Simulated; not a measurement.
# Work function of K(111): what the settings cost and change, part 2 of 2

Aim: the work function of K(111) against thickness and vacuum, with the cost.

Plane-wave DFT, PBE, built-in PAW.

So far, work function, upper face (eV): step 2 (slab, setting 1 layer) 2.39; step 4 (run, 3 atoms) 2.13; step 5 (run, 4 atoms) 2.29; step 6 (slab, 5 atoms) 2.22.

## (7) Slab, 6 atoms

System of this step: K(111). The cell holds 6 atoms: 6 K. Cell: a = 7.396 Å, b = 7.396 Å, c = 25.549 Å, α = 90.0°, β = 90.0°, γ = 60.0°. Vacuum lies along c.

input.yaml reads:

```yaml
crystal:
  lattice:
    - [7.3963369312, 0.0, 0.0]
    - [3.6981684656, 6.4054156774, 0.0]
    - [0.0, 0.0, 25.5488547697]
  atoms:
    - { symbol: K, position: [0.3333333333, 0.3333333333, 0.3522662789] }
    - { symbol: K, position: [0.6666666667, 0.6666666667, 0.4113597673] }
    - { symbol: K, position: [0.0, 0.0, 0.4704532558] }
    - { symbol: K, position: [0.3333333333, 0.3333333333, 0.5295467442] }
    - { symbol: K, position: [0.6666666667, 0.6666666667, 0.5886402327] }
    - { symbol: K, position: [0.0, 0.0, 0.6477337211] }
kpoints:
  mp_grid: { grid: [7, 7, 1] }
hamiltonian:
  xc: pbe
scf:
  occupations: { method: fermi_dirac, width: 0.1 }
  convergence: { dr2_threshold: 1.0e-09 }
efield:
  axis: 3
  dipole_correction: true
  ramp_position: 0.97
  ramp_width: 0.06
output:
  write_potential: true
  write_density: true
  volumetric_format: npy
```

On the command line:

```bash
> dft run input.yaml --threads 2 --pin off --max-ram 3072MiB --backend cpu --events-out ev --progress --plain --runs-dir out
```

Numbers of over 12 decimals in the logs are rounded to 6 here.

The log of the run:

```text
[...]
Crystal: 6 atoms, lattice volume = 1210.418 Å³
Basis set: ecut = 420 eV, 23761 PW (Γ)
Bands: 33, of which v1, the nominal top of the filled ones, is band 27 counted from 1 (26 counted from 0)
Symmetry: 6 space group operations
k-points: 8 of 49 (time reversal used)
[...]
k-point 1: bands = [... 23 lower, -16.3184, -2.5233, -1.7168, -0.6911, 0.0606, 0.2430, 0.4166, 0.4918, ... 2 higher]
  k-point 2: bands = [... 23 lower, -16.3176, -2.2724, -1.4844, -0.6558, -0.4924, 0.0387, 0.2599, 0.2740, ... 2 higher]
  k-point 7: bands = [... 23 lower, -16.3171, -1.6320, -1.1232, -1.1100, -0.8326, -0.3709, -0.3479, 0.1149, ... 2 higher]
[key lines of the parts left out:]
SCF converged after 10 iterations
Free energy (F): -9225.985055 eV
Fermi energy:    -0.693722 eV
Dipole field:    D = -0.000000 V/Å  (p = -0.000001 e·Å, saw-weighted, corrected)
Work function:   Φ+ = 2.1901 eV   Φ− = 2.1901 eV
```

The job ended after 60 s (2 threads of Arm Neoverse N1, shared host; peak memory 1.1 GiB; 90 s of CPU time).

The work function is 2.190 eV, -0.026 eV from the run “5 layers”, at 1.4 times its CPU time.

## (8) Slab, 8 atoms

System of this step: K(111). The cell holds 8 atoms: 8 K. Its edges and angles: a = 7.396 Å, b = 7.396 Å, c = 28.568 Å, α = 90.0°, β = 90.0°, γ = 60.0°. Vacuum lies along c.

input.yaml, the sections that differ from step 7:

```yaml
crystal:
  lattice:
    - [7.3963369312, 0.0, 0.0]
    - [3.6981684656, 6.4054156774, 0.0]
    - [0.0, 0.0, 28.5683966775]
  atoms:
    - { symbol: K, position: [0.6666666667, 0.6666666667, 0.3150334302] }
    - { symbol: K, position: [0.0, 0.0, 0.3678810216] }
    - { symbol: K, position: [0.3333333333, 0.3333333333, 0.4207286129] }
    - { symbol: K, position: [0.6666666667, 0.6666666667, 0.4735762043] }
    - { symbol: K, position: [0.0, 0.0, 0.5264237957] }
    - { symbol: K, position: [0.3333333333, 0.3333333333, 0.5792713871] }
    - { symbol: K, position: [0.6666666667, 0.6666666667, 0.6321189784] }
    - { symbol: K, position: [0.0, 0.0, 0.6849665698] }
# kpoints, hamiltonian, scf, efield, output: as in step 7
```

The log of the run:

```text
[...]
Crystal: 8 atoms, lattice volume = 1353.474 Å³
Basis set: ecut = 420 eV, 26531 PW (Γ)
Bands: 44, of which v1, the nominal top of the filled ones, is band 36 counted from 1 (35 counted from 0)
Symmetry: 6 space group operations
k-points: 8 of 49 (time reversal used)
[...]
k-point 1: bands = [... 32 lower, -2.3608, -1.8186, -1.0236, -0.1676, 0.2402, 0.5983, 0.6161, 0.6469, ... 4 higher]
  k-point 2: bands = [... 32 lower, -2.1083, -1.5769, -0.8053, -0.4855, -0.0463, 0.0616, 0.3885, 0.4555, ... 4 higher]
  k-point 7: bands = [... 32 lower, -1.4642, -0.9799, -0.9362, -0.9055, -0.4982, -0.3582, -0.2170, 0.2193, ... 4 higher]
[key lines of the parts left out:]
SCF converged after 9 iterations
Free energy (F): -12301.585055 eV
Fermi energy:    -0.429760 eV
Dipole field:    D = -0.000000 V/Å  (p = -0.000001 e·Å, saw-weighted, corrected)
Work function:   Φ+ = 2.2012 eV   Φ− = 2.2012 eV
```

It took 81 s on 2 threads; peak memory 1.3 GiB.

The work function is 2.201 eV, +0.011 eV from the run “6 layers”, at 1.4 times its CPU time.

## (9) Run, 10 atoms

System of this step: K(111). The cell holds 10 atoms: 10 K. Cell: a = 7.396 Å, b = 7.396 Å, c = 31.588 Å, α = 90.0°, β = 90.0°, γ = 60.0°. Vacuum lies along c.

input.yaml, the sections that differ from step 8:

```yaml
crystal:
  lattice:
    - [7.3963369312, 0.0, 0.0]
    - [3.6981684656, 6.4054156774, 0.0]
    - [0.0, 0.0, 31.5879385854]
  atoms:
    - { symbol: K, position: [0.0, 0.0, 0.2849188774] }
    - { symbol: K, position: [0.3333333333, 0.3333333333, 0.3327146824] }
    - { symbol: K, position: [0.6666666667, 0.6666666667, 0.3805104874] }
    - { symbol: K, position: [0.0, 0.0, 0.4283062925] }
    - { symbol: K, position: [0.3333333333, 0.3333333333, 0.4761020975] }
    - { symbol: K, position: [0.6666666667, 0.6666666667, 0.5238979025] }
    - { symbol: K, position: [0.0, 0.0, 0.5716937075] }
    - { symbol: K, position: [0.3333333333, 0.3333333333, 0.6194895126] }
    - { symbol: K, position: [0.6666666667, 0.6666666667, 0.6672853176] }
    - { symbol: K, position: [0.0, 0.0, 0.7150811226] }
# kpoints, hamiltonian, scf, efield, output: as in step 8
```

The log of the run:

```text
[...]
Crystal: 10 atoms, lattice volume = 1496.530 Å³
Basis set: ecut = 420 eV, 29301 PW (Γ)
Bands: 55, of which v1, the nominal top of the filled ones, is band 45 counted from 1 (44 counted from 0)
Symmetry: 6 space group operations
k-points: 8 of 49 (time reversal used)
[...]
k-point 1: bands = [... 41 lower, -1.8214, -1.2253, -0.5067, 0.2244, 0.4046, 0.6896, 0.7923, 0.8386, ... 6 higher]
  k-point 2: bands = [... 41 lower, -1.5756, -0.9936, -0.3361, -0.2933, 0.0089, 0.3895, 0.5218, 0.5661, ... 6 higher]
  k-point 7: bands = [... 41 lower, -0.9508, -0.7862, -0.7605, -0.4532, -0.4329, -0.3461, 0.0761, 0.1495, ... 6 higher]
[key lines of the parts left out:]
SCF converged after 9 iterations
Free energy (F): -15377.171487 eV
Fermi energy:    -0.230851 eV
Dipole field:    D = -0.000000 V/Å  (p = -0.000001 e·Å, saw-weighted, corrected)
Work function:   Φ+ = 2.2358 eV   Φ− = 2.2358 eV
```

It took 2 min on 2 threads; peak memory 1.6 GiB.

The work function is 2.236 eV, +0.035 eV from the run “8 layers”, at 1.5 times its CPU time.

## (10) Slab, 13 atoms

System of this step: K(111). The cell holds 13 atoms: 13 K. Cell: a = 7.396 Å, b = 7.396 Å, c = 36.117 Å, α = 90.0°, β = 90.0°, γ = 60.0°. Vacuum lies along c.

input.yaml, the sections that differ from step 9:

```yaml
crystal:
  lattice:
    - [7.3963369312, 0.0, 0.0]
    - [3.6981684656, 6.4054156774, 0.0]
    - [0.0, 0.0, 36.1172514472]
  atoms:
    - { symbol: K, position: [0.0, 0.0, 0.2491883972] }
    - { symbol: K, position: [0.3333333333, 0.3333333333, 0.290990331] }
    - { symbol: K, position: [0.6666666667, 0.6666666667, 0.3327922648] }
    - { symbol: K, position: [0.0, 0.0, 0.3745941986] }
    - { symbol: K, position: [0.3333333333, 0.3333333333, 0.4163961324] }
    - { symbol: K, position: [0.6666666667, 0.6666666667, 0.4581980662] }
    - { symbol: K, position: [0.0, 0.0, 0.5] }
    - { symbol: K, position: [0.3333333333, 0.3333333333, 0.5418019338] }
    - { symbol: K, position: [0.6666666667, 0.6666666667, 0.5836038676] }
    - { symbol: K, position: [0.0, 0.0, 0.6254058014] }
    - { symbol: K, position: [0.3333333333, 0.3333333333, 0.6672077352] }
    - { symbol: K, position: [0.6666666667, 0.6666666667, 0.709009669] }
    - { symbol: K, position: [0.0, 0.0, 0.7508116028] }
# kpoints, hamiltonian, scf, efield, output: as in step 9
```

The log of the run:

```text
[...]
Crystal: 13 atoms, lattice volume = 1711.113 Å³
Basis set: ecut = 420 eV, 33589 PW (Γ)
Bands: 72, of which v1, the nominal top of the filled ones, is band 59 counted from 1 (58 counted from 0)
Symmetry: 6 space group operations
k-points: 8 of 49 (time reversal used)
[...]
k-point 1: bands = [... 55 lower, -0.8170, -0.2239, 0.3866, 0.6343, 0.8184, 0.9661, 1.0338, 1.0664, ... 9 higher]
  k-point 2: bands = [... 55 lower, -0.5899, -0.1085, -0.0137, 0.1110, 0.4446, 0.5776, 0.7613, 0.8705, ... 9 higher]
  k-point 7: bands = [... 55 lower, -0.5440, -0.4822, -0.3464, -0.2995, -0.0137, 0.0031, 0.0898, 0.4619, ... 9 higher]
[key lines of the parts left out:]
SCF converged after 10 iterations
Free energy (F): -19990.558070 eV
Fermi energy:    0.042448 eV
Dipole field:    D = -0.000000 V/Å  (p = -0.000001 e·Å, saw-weighted, corrected)
Work function:   Φ+ = 2.2239 eV   Φ− = 2.2239 eV
```

Wall time 3.2 min (2 threads); peak memory 2.1 GiB; 5.6 min of CPU time.

The work function is 2.224 eV, -0.012 eV from the run “10 layers”, at 1.7 times its CPU time.

## (11) Run, 11 atoms

System of this step: K(111). The cell holds 11 atoms: 11 K. Cell: a = 7.396 Å, b = 7.396 Å, c = 25.098 Å, α = 90.0°, β = 90.0°, γ = 60.0°. Vacuum lies along c.

input.yaml, the sections that differ from step 10:

```yaml
crystal:
  lattice:
    - [7.3963369312, 0.0, 0.0]
    - [3.6981684656, 6.4054156774, 0.0]
    - [0.0, 0.0, 25.0977095393]
  atoms:
    - { symbol: K, position: [0.6666666667, 0.6666666667, 0.1992213669] }
    - { symbol: K, position: [0.0, 0.0, 0.2593770935] }
    - { symbol: K, position: [0.3333333333, 0.3333333333, 0.3195328201] }
    - { symbol: K, position: [0.6666666667, 0.6666666667, 0.3796885468] }
    - { symbol: K, position: [0.0, 0.0, 0.4398442734] }
    - { symbol: K, position: [0.3333333333, 0.3333333333, 0.5] }
    - { symbol: K, position: [0.6666666667, 0.6666666667, 0.5601557266] }
    - { symbol: K, position: [0.0, 0.0, 0.6203114532] }
    - { symbol: K, position: [0.3333333333, 0.3333333333, 0.6804671799] }
    - { symbol: K, position: [0.6666666667, 0.6666666667, 0.7406229065] }
    - { symbol: K, position: [0.0, 0.0, 0.8007786331] }
# kpoints, hamiltonian, scf, efield, output: as in step 10
```

The log of the run:

```text
[...]
Crystal: 11 atoms, lattice volume = 1189.044 Å³
Basis set: ecut = 420 eV, 23351 PW (Γ)
Bands: 61, of which v1, the nominal top of the filled ones, is band 50 counted from 1 (49 counted from 0)
Symmetry: 6 space group operations
k-points: 8 of 49 (time reversal used)
[...]
k-point 0: bands = [... 46 lower, -0.6878, -0.0265, 0.6383, 1.3894, 1.7903, 1.7938, 1.7938, 1.8189, ... 7 higher]
  k-point 1: bands = [... 46 lower, -0.6081, 0.0474, 0.7056, 1.1625, 1.4073, 1.4517, 1.5557, 1.6005, ... 7 higher]
  k-point 2: bands = [... 46 lower, -0.3726, 0.2629, 0.4264, 0.7124, 0.9013, 1.1473, 1.3057, 1.3930, ... 7 higher]
  k-point 7: bands = [... 46 lower, -0.0290, -0.0088, 0.2150, 0.2694, 0.3199, 0.6906, 0.8062, 0.8464, ... 7 higher]
[key lines of the parts left out:]
SCF converged after 10 iterations
Free energy (F): -16914.970002 eV
Fermi energy:    0.548809 eV
Dipole field:    D = -0.000000 V/Å  (p = -0.000003 e·Å, saw-weighted, corrected)
Work function:   Φ+ = 2.1797 eV (in doubt: plateau slope 6.2e-2 eV/Å)   Φ− = 2.1837 eV (in doubt: plateau slope 5.0e-2 eV/Å)
```

Wall time 1.8 min (2 threads); peak memory 1.4 GiB.

The work function is 2.180 eV. The program marks this work function as in doubt.

## (12) Run, 11 atoms (run 2)

The cell differs from the one that the last finished run ended in (c 25.098 → 29.098 Å).

input.yaml, the sections that differ from step 11:

```yaml
crystal:
  lattice:
    - [7.3963369312, 0.0, 0.0]
    - [3.6981684656, 6.4054156774, 0.0]
    - [0.0, 0.0, 29.0977095393]
  atoms:
    - { symbol: K, position: [0.6666666667, 0.6666666667, 0.2405687633] }
    - { symbol: K, position: [0.0, 0.0, 0.2924550107] }
    - { symbol: K, position: [0.3333333333, 0.3333333333, 0.344341258] }
    - { symbol: K, position: [0.6666666667, 0.6666666667, 0.3962275053] }
    - { symbol: K, position: [0.0, 0.0, 0.4481137527] }
    - { symbol: K, position: [0.3333333333, 0.3333333333, 0.5] }
    - { symbol: K, position: [0.6666666667, 0.6666666667, 0.5518862473] }
    - { symbol: K, position: [0.0, 0.0, 0.6037724947] }
    - { symbol: K, position: [0.3333333333, 0.3333333333, 0.655658742] }
    - { symbol: K, position: [0.6666666667, 0.6666666667, 0.7075449893] }
    - { symbol: K, position: [0.0, 0.0, 0.7594312367] }
# kpoints, hamiltonian, scf, efield, output: as in step 11
```

The log of the run:

```text
[...]
Crystal: 11 atoms, lattice volume = 1378.551 Å³
Basis set: ecut = 420 eV, 27109 PW (Γ)
Bands: 61, of which v1, the nominal top of the filled ones, is band 50 counted from 1 (49 counted from 0)
Symmetry: 6 space group operations
k-points: 8 of 49 (time reversal used)
[...]
k-point 0: bands = [... 46 lower, -1.0655, -0.4117, 0.2821, 0.9547, 1.4143, 1.4143, 1.4395, 1.4395, ... 7 higher]
  k-point 1: bands = [... 46 lower, -0.9857, -0.3379, 0.3491, 0.7831, 1.0148, 1.0313, 1.1763, 1.2211, ... 7 higher]
  k-point 2: bands = [... 46 lower, -0.7503, -0.1222, 0.0470, 0.3328, 0.5427, 0.7697, 0.9266, 1.0136, ... 7 higher]
  k-point 7: bands = [... 46 lower, -0.4083, -0.3882, -0.1636, -0.1097, -0.0599, 0.3125, 0.4279, 0.4622, ... 7 higher]
[key lines of the parts left out:]
SCF converged after 10 iterations
Free energy (F): -16914.972258 eV
Fermi energy:    0.169859 eV
Dipole field:    D = 0.000000 V/Å  (p = 0.000000 e·Å, saw-weighted, corrected)
Work function:   Φ+ = 2.2044 eV   Φ− = 2.2044 eV
```

It took 2 min on 2 threads; peak memory 1.6 GiB; 3.5 min of CPU time.

The work function is 2.204 eV, +0.025 eV from the run “11 layer, 10 Å of vacuum”, at 1.2 times its CPU time.

## (13) Run, 11 atoms (run 3)

The cell differs from the one that the last finished run ended in (c 29.098 → 41.098 Å).

input.yaml, the sections that differ from step 12:

```yaml
crystal:
  lattice:
    - [7.3963369312, 0.0, 0.0]
    - [3.6981684656, 6.4054156774, 0.0]
    - [0.0, 0.0, 41.0977095393]
  atoms:
    - { symbol: K, position: [0.6666666667, 0.6666666667, 0.3163193313] }
    - { symbol: K, position: [0.0, 0.0, 0.3530554651] }
    - { symbol: K, position: [0.3333333333, 0.3333333333, 0.3897915988] }
    - { symbol: K, position: [0.6666666667, 0.6666666667, 0.4265277325] }
    - { symbol: K, position: [0.0, 0.0, 0.4632638663] }
    - { symbol: K, position: [0.3333333333, 0.3333333333, 0.5] }
    - { symbol: K, position: [0.6666666667, 0.6666666667, 0.5367361337] }
    - { symbol: K, position: [0.0, 0.0, 0.5734722675] }
    - { symbol: K, position: [0.3333333333, 0.3333333333, 0.6102084012] }
    - { symbol: K, position: [0.6666666667, 0.6666666667, 0.6469445349] }
    - { symbol: K, position: [0.0, 0.0, 0.6836806687] }
# kpoints, hamiltonian, scf, efield, output: as in step 12
```

The log of the run:

```text
[...]
Crystal: 11 atoms, lattice volume = 1947.070 Å³
Basis set: ecut = 420 eV, 38153 PW (Γ)
Bands: 61, of which v1, the nominal top of the filled ones, is band 50 counted from 1 (49 counted from 0)
Symmetry: 6 space group operations
k-points: 8 of 49 (time reversal used)
[...]
k-point 1: bands = [... 46 lower, -1.6796, -1.0320, -0.3430, 0.0892, 0.3138, 0.3365, 0.4824, 0.5271, ... 7 higher]
  k-point 2: bands = [... 46 lower, -1.4441, -0.8164, -0.6470, -0.3611, -0.1496, 0.0759, 0.2327, 0.3196, ... 7 higher]
  k-point 7: bands = [... 46 lower, -1.1022, -1.0821, -0.8574, -0.8036, -0.7538, -0.3814, -0.2660, -0.2319, ... 7 higher]
[key lines of the parts left out:]
SCF converged after 10 iterations
Free energy (F): -16914.972397 eV
Fermi energy:    -0.523997 eV
Dipole field:    D = 0.000000 V/Å  (p = 0.000000 e·Å, saw-weighted, corrected)
Work function:   Φ+ = 2.2061 eV   Φ− = 2.2061 eV
```

Elapsed: 3 min, on 2 threads; peak memory 2.2 GiB; 5.3 min of CPU time.

The work function is 2.206 eV, +0.002 eV from the run “11 layer, 14 Å of vacuum”, at 1.5 times its CPU time.

## (14) Side by side

Times are for 2 threads of Arm Neoverse N1, shared host. The runs compared:

```csv
no.,setting,"work function, upper face (eV)",time,memory (GiB)
1,1 layer,2.393,16 s,0.61
2,3 layers,2.134,28 s,0.73
3,4 layers,2.289,35 s,0.86
4,5 layers,2.216,44 s,0.96
5,6 layers,2.190,60 s,1.1
6,8 layers,2.201,81 s,1.3
7,10 layers,2.236,2 min,1.6
8,13 layers,2.224,3.2 min,2.1
9,"11 layer, 10 Å of vacuum",2.180,1.8 min,1.4
10,"11 layer, 14 Å of vacuum",2.204,2 min,1.6
11,"11 layer, 26 Å of vacuum",2.206,3 min,2.2
```

## (15) A changed input

System of this step: K(111) monolayer. The cell holds 1 atom: 1 K. Cell: a = 7.396 Å, b = 7.396 Å, c = 18.000 Å, α = 90.0°, β = 90.0°, γ = 60.0°. Vacuum lies along c.

An input spoilt on purpose, to show how the run answers: it repeats the earlier run “1 layer” with efield.amplitude to 0 and efield.dipole_correction from true to false, and scf.max_iter set to 75; its output block differs too.

input.yaml, the sections that differ from step 13:

```yaml
crystal:
  lattice:
    - [7.3963369312, 0.0, 0.0]
    - [3.6981684656, 6.4054156774, 0.0]
    - [0.0, 0.0, 18.0]
  atoms:
    - { symbol: K, position: [0.6666666667, 0.6666666667, 0.5] }
scf:
  occupations: { method: fermi_dirac, width: 0.1 }
  convergence: { dr2_threshold: 1.0e-09 }
  max_iter: 75
efield:
  axis: 3
  dipole_correction: false
  ramp_position: 0.97
  ramp_width: 0.06
  amplitude: 0
# kpoints, hamiltonian, output: as in step 13
```

The log of the run:

```text
Error: invalid value for `efield.amplitude`: is zero with dipole_correction: false — the section would apply nothing; set a non-zero amplitude, enable dipole_correction, or remove the block
```

Elapsed: 0.02 s, on 2 threads; peak memory 0.12 GiB.

The input was rejected at the start.

The program's message: “Error: invalid value for `efield.amplitude`: is zero with dipole_correction: false — the section would apply nothing; set a non-zero amplitude, enable dipole_correction, or remove the block”

The fault put into the input: a field block that applies nothing.

## (16) Results

```
work function, 1 layer   : 2.393 eV
work function, 3 layers  : 2.134 eV
work function, 6 layers  : 2.190 eV
work function, 13 layers : 2.224 eV
```

**Reading.** The thickest slab gives 2.22 eV, and the settings tried spread the value from 2.13 to 2.39 eV. At 18 Å of vacuum, the slabs from 5 layers on stay within 0.04 eV of the thickest. Going from 10 to 26 Å of vacuum moves it by 0.026 eV. The program marks the value as in doubt in “11 layer, 10 Å of vacuum”. The ladder's slabs use the tabulated experimental lattice constant (two decimals; a low-temperature value for the alkali metals). In 2 runs of the series (11 layer, 10 Å of vacuum and 11 layer, 14 Å of vacuum) the program warns that electrons reach the sawtooth's ramp, which makes dipole and work function less sure.

[Logs are printed without paths, hosts, clocks, repeated set-up lines and the standing remarks that a program may print on its own settings, such as how far it seeks lower states.]

[Hosts, paths, dates, database ids (printed as entryN), source tags and the programs' standing remarks are cut or masked in the printed files.]

[Maps of the electrostatic potential energy from the program leave out the sawtooth potential of an applied field or a dipole correction, so their vacuum need not be flat; planar profiles and work functions include it.]
